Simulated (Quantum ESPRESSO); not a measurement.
# KCuCl2 (invented, CuAu-ordered zincblende type): band edges, effective masses and transport, part 4 of 8

Aim: where do the bands of KCuCl2 (invented, CuAu-ordered zincblende type) have their extrema, how heavy are electrons and holes, and what Seebeck coefficient follows?

Quantum ESPRESSO 7.5; DFT PBEsol, scalar-relativistic, plane waves, GBRV ultrasoft pseudopotentials.

So far, gap on the ground-state mesh (eV): step 2 (a first look on a coarse mesh) 1.15; step 3 (relaxing the structure) 1.33. The relaxed cell has a = 4.175, c = 6.209 Å (conventional setting).

## (5) Bands over the whole zone

Transport needs the bands over the whole zone. They are solved at fixed density on 14×14×10 points, with empty bands.

nscf.in

```
&control
  verbosity = 'high'
   calculation = 'nscf'
   prefix = 'x'
   outdir = './tmp'
   pseudo_dir = './pseudo'
/
&system
  nbnd = 31
   ibrav = 0
   nat = 4
   ntyp = 3
   ecutwfc = 45.0
   ecutrho = 270.0
   occupations = 'fixed'
/
&electrons
  diago_full_acc = .true.
  diago_thr_init = 1.0d-9
   conv_thr = 1.0d-12
   mixing_beta = 0.7
   electron_maxstep = 100
/
ATOMIC_SPECIES
 K      39.0983  K.upf
 Cu     63.5460  Cu.upf
 Cl     35.4500  Cl.upf
CELL_PARAMETERS angstrom
     4.175127744    0.000000000    0.000000000
     0.000000000    4.175127744    0.000000000
     0.000000000    0.000000000    6.209476945
ATOMIC_POSITIONS crystal
 K      0.000000000   0.000000000   0.000000000
 Cu     0.500000000   0.500000000   0.500000000
 Cl     0.000000000   0.500000000   0.331610212
 Cl     0.500000000   0.000000000   0.668389788
K_POINTS automatic
 14 14 10 0 0 0
```

The run is started by

```console
OMP_NUM_THREADS=1 mpirun -n 4 pw.x -nk 4 -in nscf.in > nscf.out
```

What it wrote:

```text
[banner, memory and clock lines left out]
Program PWSCF v.7.5

     Atomic positions and unit cell read from directory:
     ./tmp/x.save/

     Message from routine setup:
     using ibrav=0 with symmetry is DISCOURAGED, use correct ibrav instead

     G-vector sticks info

     bravais-lattice index     =            0
     lattice parameter (alat)  =       7.8898  a.u.
     unit-cell volume          =     730.4511 (a.u.)^3
     number of atoms/cell      =            4
     number of atomic types    =            3
     number of electrons       =        42.00
     number of Kohn-Sham states=           31
     kinetic-energy cutoff     =      45.0000  Ry
     charge density cutoff     =     270.0000  Ry
     Exchange-correlation= SLA  PW   PSX  PSC
                           (   1   4  10   8   0   0   0)

     celldm(1)=   7.889848  celldm(2)=   0.000000  celldm(3)=   0.000000
     celldm(4)=   0.000000  celldm(5)=   0.000000  celldm(6)=   0.000000

     crystal axes: (cart. coord. in units of alat)
               a(1) = (   1.000000   0.000000   0.000000 )
               a(2) = (   0.000000   1.000000   0.000000 )
               a(3) = (   0.000000   0.000000   1.487254 )

     reciprocal axes: (cart. coord. in units 2 pi/alat)
               b(1) = (  1.000000  0.000000  0.000000 )
               b(2) = (  0.000000  1.000000  0.000000 )
               b(3) = (  0.000000  0.000000  0.672380 )

     PseudoPot. # 1 for K  read from file:
     ./pseudo/K.upf
     Pseudo is Ultrasoft + core correction, Zval =  9.0
     Using radial grid of  841 points,  6 beta functions with:
                l(1) =   0
                l(2) =   0
                l(3) =   1
                l(4) =   1
                l(5) =   2
                l(6) =   2
     Q(r) pseudized with  6 coefficients,  rinner =    1.500   1.500   1.500
                                                       1.500   1.500

     PseudoPot. # 2 for Cu read from file:
     ./pseudo/Cu.upf
     Pseudo is Ultrasoft + core correction, Zval = 19.0
     Using radial grid of  867 points,  6 beta functions with:
                l(1) =   0
                l(2) =   0
                l(3) =   1
                l(4) =   1
                l(5) =   2
                l(6) =   2
     Q(r) pseudized with  8 coefficients,  rinner =    1.150   1.150   1.150
                                                       1.150   1.150

     PseudoPot. # 3 for Cl read from file:
     ./pseudo/Cl.upf
     Pseudo is Ultrasoft + core correction, Zval =  7.0
     Using radial grid of  909 points,  6 beta functions with:
                l(1) =   0
                l(2) =   0
                l(3) =   1
                l(4) =   1
                l(5) =   2
                l(6) =   2
     Q(r) pseudized with  8 coefficients,  rinner =    1.300   1.300   1.300
                                                       1.300   1.300

     atomic species   valence    mass     pseudopotential
     K                 9.00    39.09830     K ( 1.00)
     Cu               19.00    63.54600     Cu( 1.00)
     Cl                7.00    35.45000     Cl( 1.00)

      8 Sym. Ops. (no inversion) found

   Cartesian axes

     site n.     atom                  positions (alat units)
         1        K      tau(   1) = (   0.0000000   0.0000000   0.0000000  )
         2        Cu     tau(   2) = (   0.5000000   0.5000000   0.7436272  )
         3        Cl     tau(   3) = (   0.0000000   0.5000000   0.4931887  )
         4        Cl     tau(   4) = (   0.5000000   0.0000000   0.9940656  )

   Crystallographic axes

     site n.     atom                  positions (cryst. coord.)
         1        K      tau(   1) = (  0.0000000  0.0000000  0.0000000  )
         2        Cu     tau(   2) = (  0.5000000  0.5000000  0.5000000  )
         3        Cl     tau(   3) = (  0.0000000  0.5000000  0.3316102  )
         4        Cl     tau(   4) = (  0.5000000  0.0000000  0.6683898  )

     number of k points=   216
                       cart. coord. in units 2pi/alat
        k(    1) = (   0.0000000   0.0000000   0.0000000), wk =   0.0010204
        k(    2) = (   0.0000000   0.0000000   0.0672380), wk =   0.0020408
        k(    3) = (   0.0000000   0.0000000   0.1344760), wk =   0.0020408
        k(    4) = (   0.0000000   0.0000000   0.2017140), wk =   0.0020408
        k(    5) = (   0.0000000   0.0000000   0.2689520), wk =   0.0020408
        k(    6) = (   0.0000000   0.0000000  -0.3361900), wk =   0.0010204
        [...]

                       cryst. coord.
        k(    1) = (   0.0000000   0.0000000   0.0000000), wk =   0.0010204
        k(    2) = (   0.0000000   0.0000000   0.1000000), wk =   0.0020408
        k(    3) = (   0.0000000   0.0000000   0.2000000), wk =   0.0020408
        k(    4) = (   0.0000000   0.0000000   0.3000000), wk =   0.0020408
        k(    5) = (   0.0000000   0.0000000   0.4000000), wk =   0.0020408
        k(    6) = (   0.0000000   0.0000000  -0.5000000), wk =   0.0010204
        [...]

     Dense  grid:    54741 G-vectors     FFT dimensions: (  45,  45,  64)

     Smooth grid:    29775 G-vectors     FFT dimensions: (  36,  36,  54)

     Dynamical RAM for                 wfc:       1.76 MB

     Dynamical RAM for     wfc (w. buffer):       1.76 MB

     Dynamical RAM for           str. fact:       2.51 MB

     Dynamical RAM for           local pot:       0.00 MB

     Dynamical RAM for          nlocal pot:       4.09 MB

     Dynamical RAM for                qrad:       3.96 MB

     Dynamical RAM for          rho,v,vnew:       5.47 MB

     Dynamical RAM for           G-vectors:       3.36 MB

     Dynamical RAM for          h,s,v(r/c):       0.18 MB

     Dynamical RAM for          <psi|beta>:       0.03 MB

     Dynamical RAM for                 psi:       3.52 MB

     Dynamical RAM for                hpsi:       3.52 MB

     Dynamical RAM for                spsi:       3.52 MB

     Dynamical RAM for      wfcinit/wfcrot:       3.55 MB

     Dynamical RAM for           addusdens:      39.88 MB

     The potential is recalculated from file :
     ./tmp/x.save/charge-density

     negative rho (up, down):  2.892E-02 0.000E+00
     Starting wfcs are   29 randomized atomic wfcs +    2 random wfcs

     Band Structure Calculation
     Davidson diagonalization with overlap

     Computing kpt #:     1  of    54 on this pool

     Computing kpt #:     2  of    54 on this pool

     Computing kpt #:     3  of    54 on this pool

     Computing kpt #:     4  of    54 on this pool

     Computing kpt #:     5  of    54 on this pool

     Computing kpt #:     6  of    54 on this pool

     Computing kpt #:     7  of    54 on this pool

     Computing kpt #:     8  of    54 on this pool

     Computing kpt #:     9  of    54 on this pool

     Computing kpt #:    10  of    54 on this pool

     Computing kpt #:    11  of    54 on this pool

     Computing kpt #:    12  of    54 on this pool

     Computing kpt #:    13  of    54 on this pool

     Computing kpt #:    14  of    54 on this pool

     Computing kpt #:    15  of    54 on this pool

     Computing kpt #:    16  of    54 on this pool

[...]
c_bands:  1 eigenvalues not converged

[...]
c_bands:  1 eigenvalues not converged

[...]
c_bands:  1 eigenvalues not converged

[...]
Computing kpt #:    47  of    54 on this pool

     Computing kpt #:    48  of    54 on this pool

     Computing kpt #:    49  of    54 on this pool

     Computing kpt #:    50  of    54 on this pool

     Computing kpt #:    51  of    54 on this pool

     Computing kpt #:    52  of    54 on this pool

     Computing kpt #:    53  of    54 on this pool

     Computing kpt #:    54  of    54 on this pool

     ethr =  1.00E-09,  avg # of iterations = 76.3

     End of band structure calculation

          k = 0.0000 0.0000 0.0000 (  3725 PWs)   bands (ev):

  -106.0167 -63.6669 -63.5842 -63.5842 -25.6534 -11.3377 -11.0408  -9.2340
    -9.2340  -8.9591  -0.2628  -0.1358  -0.1358   0.5052   1.1394   1.1394
     3.2580   3.4501   4.1949   4.1949   4.2859   5.6541   7.5904   9.3590
     9.6087  11.5281  11.9811  11.9811  12.2995  12.7354  12.7354

          k = 0.0000 0.0000 0.0672 (  3717 PWs)   bands (ev):

  -106.0167 -63.6669 -63.5842 -63.5842 -25.6534 -11.3579 -11.0167  -9.2340
    -9.2340  -8.9629  -0.2530  -0.1377  -0.1377   0.4810   1.1406   1.1406
     3.2581   3.4474   4.1972   4.1972   4.2709   5.7409   7.6235   9.4047
     9.5131  11.4636  11.9524  11.9524  12.3051  12.7765  12.7765

          k = 0.0000 0.0000 0.1345 (  3725 PWs)   bands (ev):

  -106.0167 -63.6669 -63.5842 -63.5842 -25.6534 -11.4006 -10.9635  -9.2339
    -9.2339  -8.9732  -0.2241  -0.1425  -0.1425   0.4148   1.1436   1.1436
     3.2582   3.4405   4.2032   4.2032   4.2378   5.9797   7.6973   9.2758
     9.5473  11.2547  11.8822  11.8822  12.3201  12.6043  12.8891

          k = 0.0000 0.0000 0.2017 (  3721 PWs)   bands (ev):

  -106.0167 -63.6669 -63.5842 -63.5842 -25.6534 -11.4422 -10.9086  -9.2337
    -9.2337  -8.9861  -0.1784  -0.1484  -0.1484   0.3240   1.1474   1.1474
     3.2584   3.4325   4.2058   4.2106   4.2106   6.3255   7.7170   9.0641
     9.7434  10.9473  11.8034  11.8034  12.0989  12.3393  13.0466

     [... levels at further points cut ...]
          k =-0.5000-0.5000-0.3362 (  3680 PWs)   bands (ev):

  -106.0167 -63.6669 -63.5843 -63.5843 -25.6376 -11.0492 -11.0492  -9.2148
    -9.2148  -9.2016  -1.4677  -0.1940   0.0467   0.6932   0.6932   1.2365
     3.2054   3.2054   3.2069   3.7232   3.8559   8.8006   8.8837   8.8837
    10.6001  12.1502  12.1502  12.2710  12.3054  13.4028  13.8641

     highest occupied, lowest unoccupied level (ev):     4.3392    5.6541

     XML data file, pseudopotentials, collected wavefunctions
```

The job ended after 2.5 min (4 MPI ranks of Arm Neoverse V2, shared host; peak memory 0.1 GiB; 9.8 min of CPU time).

This step gave:

| Property | Result |
| --- | --- |
| gap on the band mesh | 1.315 eV |

[end of part 4 of 8]

[Launcher and loader lines and one remark on files are left out of these logs.]

[Logs are printed without paths, hosts, clocks, repeated set-up lines and the standing remarks that a program may print on its own settings, such as how far it seeks lower states.]

[Hosts, paths, dates, database ids (printed as entryN), source tags and the programs' standing remarks are cut or masked in the printed files.]
